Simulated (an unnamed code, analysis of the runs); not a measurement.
# Scatterers in a linear C chain, part 5 of 6

Aim: how strongly do single defects scatter electrons in this chain?

unnamed code; DFT PBE, plane waves, PAW; relaxation of a chain's period (the session's first sound run).

So far, transmission at the energy nearest the Fermi level, one spin: step 5 (the open system, 17 atoms, defect S placed at the side, top site) 0.485; step 8 (transmission, 16 atoms, defect one C replaced by Ag) 0.267.

## (10) Relaxation of the scattering region, 17 atoms, defect Cl placed at the side, top site

This step: DFT PBE, plane waves, PAW; relaxation of a junction in a chain, ends held (unnamed code).

System of this step: linear C chain, Cl placed at the side, top site. The cell holds 17 atoms: 16 C and 1 Cl. Cell: a = 7.500 Å, b = 7.500 Å, c = 20.520 Å, α = 90.0°, β = 90.0°, γ = 90.0°. Regions: held atoms, 7 atoms (7 C); free atoms, 10 atoms (9 C and 1 Cl). Vacuum lies along a and b. The structure's axis is c.

10 atoms at the defect are free to relax, while 7 stay where the perfect chain has them, so that the ends still repeat as a lead.

File input.yaml:

```yaml
crystal:
  lattice:
    - [7.5, 0.0, 0.0]
    - [0.0, 7.5, 0.0]
    - [0.0, 0.0, 20.5202488107]
  atoms:
    - { symbol: C, position: [0.5, 0.5, 0.0] }
    - { symbol: C, position: [0.5, 0.5, 0.0625] }
    - { symbol: C, position: [0.5, 0.5, 0.125] }
    - { symbol: C, position: [0.5, 0.5, 0.1875] }
    - { symbol: C, position: [0.5, 0.5, 0.25] }
    - { symbol: C, position: [0.5, 0.5, 0.3125] }
    - { symbol: C, position: [0.5, 0.5, 0.375] }
    - { symbol: C, position: [0.5, 0.5, 0.4375] }
    - { symbol: C, position: [0.5, 0.5, 0.5] }
    - { symbol: C, position: [0.5, 0.5, 0.5625] }
    - { symbol: C, position: [0.5, 0.5, 0.625] }
    - { symbol: C, position: [0.5, 0.5, 0.6875] }
    - { symbol: C, position: [0.5, 0.5, 0.75] }
    - { symbol: C, position: [0.5, 0.5, 0.8125] }
    - { symbol: C, position: [0.5, 0.5, 0.875] }
    - { symbol: C, position: [0.5, 0.5, 0.9375] }
    - { symbol: Cl, position: [0.5, 0.730213333, 0.5] }
kpoints:
  mp_grid: { grid: [1, 1, 3] }
scf:
  occupations: { method: fermi_dirac, width: 0.05 }
hamiltonian:
  xc: pbe
relax:
  constraints: [{ sites: [0, 1, 2, 3, 13, 14, 15] }]
  f_tol: 0.03
  max_steps: 40
```

Launch:

```sh
> dft run input.yaml --threads 4 --pin off --max-ram 8192MiB --backend cpu --events-out ev --progress --plain --runs-dir out
```

Numbers of over 12 decimals in the logs are rounded to 6 here.

Output:

```text
[...]
Crystal: 17 atoms, lattice volume = 1154.264 Å³
Basis set: ecut = 420 eV, 22613 PW (Γ), exchange–correlation on 108×108×288 points (8 copies of the dense FFT grid, shifted against one another)
Bands: 53, of which v1, the nominal top of the filled ones, is band 36 counted from 1 (35 counted from 0)
Symmetry: 4 space group operations
[...]
k-points: 2 of 3
[...]
SCF iter   1: F=—  HF=-5076.216343 eV  |F-HF|=—  |Δ(HF+E_count)|=         —  Δρ=5.12e-3  dr2=9.15e-1  ethr=1.77e-3  ⟨swp⟩=12.0  Hψ=676  notcnv=0  defer=8
[...]
SCF iter   8: F=-5076.120740 eV  HF=-5076.120745 eV  |F-HF|=4.71e-6  |Δ(HF+E_count)|=   1.46e-5  Δρ=2.72e-5  dr2=1.43e-5  ethr=3.17e-8  ⟨swp⟩=4.5  Hψ=341  notcnv=0
SCF 1 converged in 8 iterations: F = -5076.120740 eV  dr2 = 1.43e-5
[...]
relax step   1: F+E_penalty+E_count = -5076.12073990 eV  Δ(F+E_penalty+E_count) = +0.000e0 eV  max|allowed force component| = 6.385e0 eV/Å  Δτ_max = 0.0000 Å  (8 SCF iters, dr2 threshold 2.25e-5 eV, accepted)
[...]
SCF iter   8: F=-5077.116341 eV  HF=-5077.116342 eV  |F-HF|=7.35e-7  |Δ(HF+E_count)|=   9.88e-6  Δρ=1.34e-5  dr2=2.42e-6  ethr=2.01e-8  ⟨swp⟩=4.0  Hψ=264  notcnv=0
SCF 2 converged in 8 iterations: F = -5077.116341 eV  dr2 = 2.42e-6
[...]
relax step   2: F+E_penalty+E_count = -5077.11634116 eV  Δ(F+E_penalty+E_count) = -9.956e-1 eV  max|allowed force component| = 3.797e0 eV/Å  Δτ_max = 0.1903 Å  (8 SCF iters, dr2 threshold 1.00e-4 eV, accepted)
[...]
SCF iter   8: F=-5077.922975 eV  HF=-5077.923016 eV  |F-HF|=4.11e-5  |Δ(HF+E_count)|=   4.91e-6  Δρ=3.75e-5  dr2=5.20e-5  ethr=1.41e-7  ⟨swp⟩=3.0  Hψ=353  notcnv=0
SCF 3 converged in 8 iterations: F = -5077.922975 eV  dr2 = 5.20e-5
[...]
relax step   3: F+E_penalty+E_count = -5077.92297537 eV  Δ(F+E_penalty+E_count) = -8.066e-1 eV  max|allowed force component| = 2.129e0 eV/Å  Δτ_max = 0.1946 Å  (8 SCF iters, dr2 threshold 1.00e-4 eV, accepted)
[...]
relax step   4: F+E_penalty+E_count = -5078.35133333 eV  Δ(F+E_penalty+E_count) = -4.284e-1 eV  max|allowed force component| = 1.770e0 eV/Å  Δτ_max = 0.1949 Å  (7 SCF iters, dr2 threshold 1.00e-4 eV, accepted)
[...]
relax step   5: F+E_penalty+E_count = -5078.50907553 eV  Δ(F+E_penalty+E_count) = -1.577e-1 eV  max|allowed force component| = 1.004e0 eV/Å  Δτ_max = 0.1930 Å  (7 SCF iters, dr2 threshold 1.00e-4 eV, accepted)
[...]
relax step   6: F+E_penalty+E_count = -5078.59319726 eV  Δ(F+E_penalty+E_count) = -8.412e-2 eV  max|allowed force component| = 5.224e-1 eV/Å  Δτ_max = 0.2000 Å  (7 SCF iters, dr2 threshold 1.00e-4 eV, accepted)
[...]
relax step   7: F+E_penalty+E_count = -5078.61114506 eV  Δ(F+E_penalty+E_count) = -1.795e-2 eV  max|allowed force component| = 2.011e-1 eV/Å  Δτ_max = 0.1043 Å  (6 SCF iters, dr2 threshold 7.39e-5 eV, accepted)
[...]
relax step   8: F+E_penalty+E_count = -5078.61448801 eV  Δ(F+E_penalty+E_count) = -3.343e-3 eV  max|allowed force component| = 6.001e-2 eV/Å  Δτ_max = 0.0339 Å  (6 SCF iters, dr2 threshold 5.99e-6 eV, accepted)
SCF iter   1: F=—  HF=-5078.617327 eV  |F-HF|=—  |Δ(HF+E_count)|=         —  Δρ=9.98e-4  dr2=6.94e-3  ethr=1.05e-4  ⟨swp⟩=3.0  Hψ=229  notcnv=0  defer=17
[...]
SCF iter   9: F=-5078.614729 eV  HF=-5078.614729 eV  |F-HF|=9.15e-9  |Δ(HF+E_count)|=   2.78e-8  Δρ=1.02e-6  dr2=1.97e-8  ethr=1.41e-10  ⟨swp⟩=4.0  Hψ=314  notcnv=0
SCF 9 converged in 9 iterations: F = -5078.614729 eV  dr2 = 1.97e-8
relax step   9: F+E_penalty+E_count = -5078.61472858 eV  Δ(F+E_penalty+E_count) = -2.406e-4 eV  max|allowed force component| = 1.437e-2 eV/Å  Δτ_max = 0.0152 Å  (9 SCF iters, accepted)
SCF converged after 9 iterations
Free energy (F): -5078.614729 eV
[...]
Internal energy: -5078.522410 eV  (E = F + TS)
E sigma→0 (E₀):  -5078.568569 eV
Entropy (-TS):   -0.092319 eV (-5.431 meV/atom)
Fermi energy:    -3.681044 eV
[...]
--- Forces (eV/Å), atoms counted from 1 ---
  atom   1  C      0.00000000     0.00122847     0.00000000
  atom   2  C      0.00000000    -0.00612660    -0.34710644
  atom   3  C      0.00000000    -0.01639499     0.78432754
  atom   4  C      0.00000000     0.01694143     0.33213991
  atom   5  C      0.00000000     0.00175992     0.01292277
  atom   6  C     -0.00000000    -0.00013932    -0.01437057
  atom   7  C      0.00000000    -0.00009789     0.00925777
  atom   8  C      0.00000000     0.00011512     0.00379768
  atom   9  C      0.00000000     0.00472706     0.00000000
  atom  10  C     -0.00000000     0.00011512    -0.00379768
  atom  11  C      0.00000000    -0.00009789    -0.00925777
  atom  12  C      0.00000000    -0.00013932     0.01437057
  atom  13  C      0.00000000     0.00175992    -0.01292277
  atom  14  C      0.00000000     0.01694143    -0.33213991
  atom  15  C     -0.00000000    -0.01639499    -0.78432754
  atom  16  C      0.00000000    -0.00612660     0.34710644
  atom  17  Cl     0.00000000     0.00199505     0.00000000
  max |Σ_I F_I| component: 6.59e-5 eV/Å
--- Relaxed structure (9 steps of the walk, 9 accepted, 0 SCFs on fresh bases) ---
  F+E_penalty+E_count = -5078.61472858 eV   max|allowed force component| = 1.437e-2 eV/Å
  atoms:
    - { symbol: C, position: [0.5, 0.5, 0.0] }
    - { symbol: C, position: [0.5, 0.5, 0.0625] }
    - { symbol: C, position: [0.5, 0.5, 0.125] }
    - { symbol: C, position: [0.5, 0.5, 0.1875] }
    - { symbol: C, position: [0.5, 0.503323, 0.251125] }
    - { symbol: C, position: [0.5, 0.509411, 0.313412] }
    - { symbol: C, position: [0.5, 0.526919, 0.377248] }
    - { symbol: C, position: [0.5, 0.549029, 0.438466] }
    - { symbol: C, position: [0.5, 0.620501, 0.5] }
    - { symbol: C, position: [0.5, 0.549029, 0.561534] }
    - { symbol: C, position: [0.5, 0.526919, 0.622752] }
    - { symbol: C, position: [0.5, 0.509411, 0.686588] }
    - { symbol: C, position: [0.5, 0.503323, 0.748875] }
    - { symbol: C, position: [0.5, 0.5, 0.812500] }
    - { symbol: C, position: [0.5, 0.5, 0.875] }
    - { symbol: C, position: [0.5, 0.5, 0.937500] }
    - { symbol: Cl, position: [0.5, 0.861063, 0.5] }
```

The job ended after 26 s (4 threads of Arm Neoverse V1, shared host; peak memory 1 GiB; 97 s of CPU time).

This run has no spin polarisation although its electron count is odd.

Relaxation path:

| step | energy less that of the first step (eV) | largest force component (eV/Å) |
| --- | --- | --- |
| 1 | 0.0000 | 6.3853 |
| 2 | -0.9956 | 3.7974 |
| 3 | -1.8022 | 2.1289 |
| 4 | -2.2306 | 1.7698 |
| 5 | -2.3883 | 1.0036 |
| 6 | -2.4725 | 0.5224 |
| 7 | -2.4904 | 0.2011 |
| 8 | -2.4937 | 0.0600 |
| 9 | -2.4940 | 0.0144 |

The run keeps the 4 symmetry operations that it works with, so distortions that break them were not tested.

The atoms that moved most (Å):

```csv
atom,dx,dy,dz,length
Cl17,0.000,0.981,0.000,0.981
C9,0.000,0.904,0.000,0.904
C10,0.000,0.368,-0.020,0.368
C8,0.000,0.368,0.020,0.368
C11,0.000,0.202,-0.046,0.207
C7,0.000,0.202,0.046,0.207
C6,0.000,0.071,0.019,0.073
C12,0.000,0.071,-0.019,0.073
```

Numbers from this step:

```yaml
energy_at_zero_smearing: -5078.5686 eV
```

The largest force component on a free atom ends at 0.014 eV/Å, under the limit of 0.03. Cl ends nearest to C at 1.80 Å. 1 atom of the wire itself, hydrogen apart, moved by over 0.45 Å, up to 0.90 Å.

## (11) Transmission between the leads, 17 atoms, defect Cl placed at the side, top site

This step: DFT PBE, plane waves, PAW; transmission of a junction in a chain (unnamed code).

The transmission is computed for this geometry in the same way.

File input.yaml:

```yaml
crystal:
  lattice:
    - [7.5, 0.0, 0.0]
    - [0.0, 7.5, 0.0]
    - [0.0, 0.0, 20.5202488107]
  atoms:
    - { symbol: C, position: [0.5, 0.5, 0.0] }
    - { symbol: C, position: [0.5, 0.5, 0.0625] }
    - { symbol: C, position: [0.5, 0.5, 0.125] }
    - { symbol: C, position: [0.5, 0.5, 0.1875] }
    - { symbol: C, position: [0.5, 0.5033233969, 0.2511250601] }
    - { symbol: C, position: [0.5, 0.5094110271, 0.3134120164] }
    - { symbol: C, position: [0.5, 0.5269188345, 0.3772483489] }
    - { symbol: C, position: [0.5, 0.5490286033, 0.4384661272] }
    - { symbol: C, position: [0.5, 0.620501278, 0.5] }
    - { symbol: C, position: [0.5, 0.5490286033, 0.5615338728] }
    - { symbol: C, position: [0.5, 0.5269188345, 0.6227516511] }
    - { symbol: C, position: [0.5, 0.5094110271, 0.6865879836] }
    - { symbol: C, position: [0.5, 0.5033233969, 0.7488749399] }
    - { symbol: C, position: [0.5, 0.5, 0.8125] }
    - { symbol: C, position: [0.5, 0.5, 0.875] }
    - { symbol: C, position: [0.5, 0.5, 0.9375] }
    - { symbol: Cl, position: [0.5, 0.8610631104, 0.5] }
kpoints:
  mp_grid: { grid: [1, 1, 6] }
scf:
  occupations: { method: fermi_dirac, width: 0.05 }
hamiltonian:
  xc: pbe
output:
  transmission:
    e_range: [-2, 2]
    de: 0.035
    kmesh: [1, 1]
    reduced_basis: true
    leads: [[15, 0]]
  dos: { projected: true, e_range: [-4, 3] }
  write_potential: true
  write_density: true
  volumetric_format: npy
```

Output:

```text
[...]
Crystal: 17 atoms, lattice volume = 1154.264 Å³
Basis set: ecut = 420 eV, 22613 PW (Γ)
Bands: 53, of which v1, the nominal top of the filled ones, is band 36 counted from 1 (35 counted from 0)
Symmetry: 4 space group operations
[...]
k-points: 4 of 6
[...]
SCF iter   1: F=—  HF=-5078.650561 eV  |F-HF|=—  |Δ(HF+E_count)|=         —  Δρ=3.40e-3  dr2=8.99e-2  ethr=1.77e-3  ⟨swp⟩=13.0  Hψ=1373  notcnv=0  defer=18
[...]
SCF iter  10: F=-5078.657858 eV  HF=-5078.657858 eV  |F-HF|=2.20e-8  |Δ(HF+E_count)|=   5.45e-8  Δρ=9.18e-7  dr2=3.30e-8  ethr=1.41e-10  ⟨swp⟩=24.0  Hψ=1208  notcnv=0
SCF 1 converged in 10 iterations: F = -5078.657858 eV  dr2 = 3.30e-8
[...]
transmission: 26 of 156 steps passed
transmission: 52 of 156 steps passed
[...]
transmission: 156 of 156 steps passed
[...]
SCF converged after 10 iterations
Free energy (F): -5078.657858 eV
[...]
Internal energy: -5078.586307 eV  (E = F + TS)
E sigma→0 (E₀):  -5078.622083 eV
Entropy (-TS):   -0.071551 eV (-4.209 meV/atom)
Fermi energy:    -3.683268 eV
[...]
--- Band table (eV) ---
  k-point 0: bands = [... 32 lower, -5.5940, -4.9676, -3.6654, -3.6530, -3.5873, -2.5527, -1.0654, -0.7947, ... 13 higher]
  k-point 1: bands = [... 32 lower, -5.4457, -4.9250, -4.0581, -3.6434, -3.2435, -2.4724, -1.4118, -0.9844, ... 13 higher]
  k-point 2: bands = [... 32 lower, -5.1670, -4.8418, -4.4323, -3.7488, -2.8183, -2.3009, -1.8665, -1.2589, ... 13 higher]
  k-point 3: bands = [... 32 lower, -4.9312, -4.7998, -4.6962, -3.8002, -2.4865, -2.2097, -2.1989, -1.3935, ... 13 higher]
--- Transmission ---
  basis      : 497 plane waves across, 26 finite elements along
  points     : 1, standing for a mesh of 1 x 1
[...]
filled         : 11.9 meV under the level at which it is neutral
    channels       : 2.000000e0 a spin
[...]
junction   : crystal 0 to crystal 0, 0.11 to 19.35 Å
    transmission   : 1.066433e0 a spin
[...]
conductance    : 1.4689e14 S/m² at 300 K (1.4689e14 on every other energy)
[...]
resistance     : 3.1779e-3 Ω µm² beyond half of each lead's own
```

Run time: 20 s. Hardware: 4 threads; peak memory 1.3 GiB.

This step gave:

```yaml
energy_at_zero_smearing: -5078.6221 eV
transmission_at_the_energy_nearest_the_fermi_level_one_spin: 1.066
step_of_the_lead_s_hamiltonian: 6.5 meV
conductance_of_the_junction: 1.066 G₀
```

Transmission, one spin against energy, zero at the Fermi level:

energy (eV), transmission, one spin and a bar from the least value:
```
   -2.000       0.74 
   -1.895       0.78 ###
   -1.790       0.81 #####
   -1.685       0.84 #######
   -1.615       0.85 ########
   -1.510       0.87 ##########
   -1.405       0.90 ###########
   -1.300       0.91 ############
   -1.195       0.93 ##############
   -1.090       0.95 ###############
   -0.985       0.97 ################
   -0.915       0.98 #################
   -0.810       0.99 ##################
   -0.705       1.01 ###################
   -0.600       1.02 ####################
   -0.495       1.03 #####################
   -0.390       1.04 ######################
   -0.285       1.05 ######################
   -0.215       1.06 #######################
   -0.110       1.06 #######################
   -0.005       1.07 #######################
    0.100       1.07 #######################
    0.205       1.07 #######################
    0.310       1.07 #######################
    0.415       1.07 #######################
    0.485       1.07 #######################
    0.590       1.06 #######################
    0.695       1.06 #######################
    0.800       1.06 #######################
    0.905       1.06 #######################
    1.010       1.06 #######################
    1.115       1.07 #######################
    1.185       1.07 #######################
    1.290       1.08 ########################
    1.395       1.09 #########################
    1.500       1.10 #########################
    1.605       1.11 ##########################
    1.710       1.13 ############################
    1.815       1.15 #############################
    1.885       1.16 ##############################
```

The open channels of the lead, one spin stays at 2 for energy from -2 to 1.99 eV.

Projected DOS an atom over height of the atomic layer and energy from the Fermi level. Layers: C C C C C C C C CCl C C C C C C C (hydrogen named only where alone); broadened by a Gaussian of 0.15 eV, since few k-points sample the long cell.

Ten even steps from '_' (0.03 states/eV) to '@' (1.64 states/eV), each cell a mean:
```
::__::__....__::__::__....__::__
..__..__..................__..__
________________________________
________________________________
________________________________
__::__::__::__::__::__::__::__::
__--__--__::__::..::__::__--__--
________________________________
________________________________
________________..______________
--__::....::__--..--__::....::__
--__::....::__::__::__::....::__
..__..____..__......__..____..__
________..____..::..____..______
__::..__--__::::::::::__--__..::
__::..__--__..--==--..__--__..::
__..____..__....##....__..____..
::____::..__::..@@..::__..::____
==..__==::__==--**--==__::==__..
..____....__....--....__....____
__..--..__::--..::..--::__..--..
__--**::__==**--..--**==__::**--
```
Columns: height of the atomic layer (Å) from 0 to 19.2; rows upwards: energy from the Fermi level (eV) from -3.98 to 1.47.

The conductance is 1.07 G₀, with 2 channels a spin open in the lead. The lead's Hamiltonian steps by 6.5 meV, which the program lets pass, though it counts in the error estimate.

## (12) Landauer integrals, 17 atoms

This step: Landauer integrals over the computed T(E), interpolated linearly between its energies (analysis of the runs above).

Numbers from this step:

```yaml
conductance_at_300_k_interpolated_from_t_e: 1.066 G₀
thermopower_at_300_k: -0.1765 μV/K
lorenz_number_over_l0: 0.9989
```

T(E) held rigid; rough near sharp steps of T(E). Conductance at 300 K against shift of the leads' level:

```
shift of the leads' level (eV)  conductance at 300 K (G₀)
                         -1.65                      0.845
                         -1.55                      0.866
                         -1.40                      0.896
                         -1.30                      0.914
                         -1.20                      0.931
                         -1.10                      0.948
                         -0.95                      0.972
                         -0.85                      0.987
                         -0.75                       1.00
                         -0.65                       1.02
                         -0.50                       1.03
                         -0.40                       1.04
                         -0.30                       1.05
                         -0.15                       1.06
                         -0.05                       1.06
                          0.05                       1.07
                          0.15                       1.07
                          0.30                       1.07
                          0.40                       1.07
                          0.50                       1.07
                          0.65                       1.06
                          0.75                       1.06
                          0.85                       1.06
                          0.95                       1.06
                          1.10                       1.07
                          1.20                       1.07
                          1.30                       1.08
                          1.40                       1.09
                          1.55                       1.11
                          1.65                       1.12
```

T(E) held rigid; rough near sharp steps of T(E). Table of thermopower at 300 K by shift of the leads' level:

```
shift of the leads' level (eV)  thermopower at 300 K (μV/K)
                          -1.6                        -1.87
                          -1.4                        -1.52
                          -1.2                        -1.34
                          -1.0                        -1.21
                          -0.8                        -1.06
                          -0.6                       -0.873
                          -0.4                       -0.647
                          -0.2                       -0.404
                           0.0                       -0.176
                           0.2                      0.00232
                           0.4                        0.104
                           0.6                        0.111
                           0.8                       0.0206
                           1.0                       -0.159
                           1.2                       -0.407
                           1.4                       -0.693
                           1.6                       -0.984
```

The two levels move by half the bias each and T(E) is held rigid. Current from the zero-bias T(E) against bias:

| bias (V) | current from the zero-bias T(E) (μA) |
| --- | --- |
| 0.000 | 0 |
| 0.100 | 8.26 |
| 0.200 | 16.5 |
| 0.300 | 24.8 |
| 0.400 | 33.0 |
| 0.500 | 41.3 |
| 0.600 | 49.5 |
| 0.700 | 57.7 |
| 0.800 | 65.9 |
| 0.900 | 74.0 |
| 1.000 | 82.2 |
| 1.100 | 90.3 |
| 1.200 | 98.4 |
| 1.300 | 106 |
| 1.400 | 114 |
| 1.500 | 122 |
| 1.600 | 130 |
| 1.700 | 138 |
| 1.800 | 146 |
| 1.900 | 154 |
| 2.000 | 162 |

The thermopower is -0.176 μV/K. The Lorenz ratio is 1.00, where the Wiedemann-Franz law gives 1. Moving the level by up to 0.1 eV either way gives -0.29 to -0.079 μV/K.

[end of part 5 of 6]

[Logs are printed without paths, hosts, clocks, repeated set-up lines and the standing remarks that a program may print on its own settings, such as how far it seeks lower states.]

[Hosts, paths, dates, database ids (printed as entryN), source tags and the programs' standing remarks are cut or masked in the printed files.]
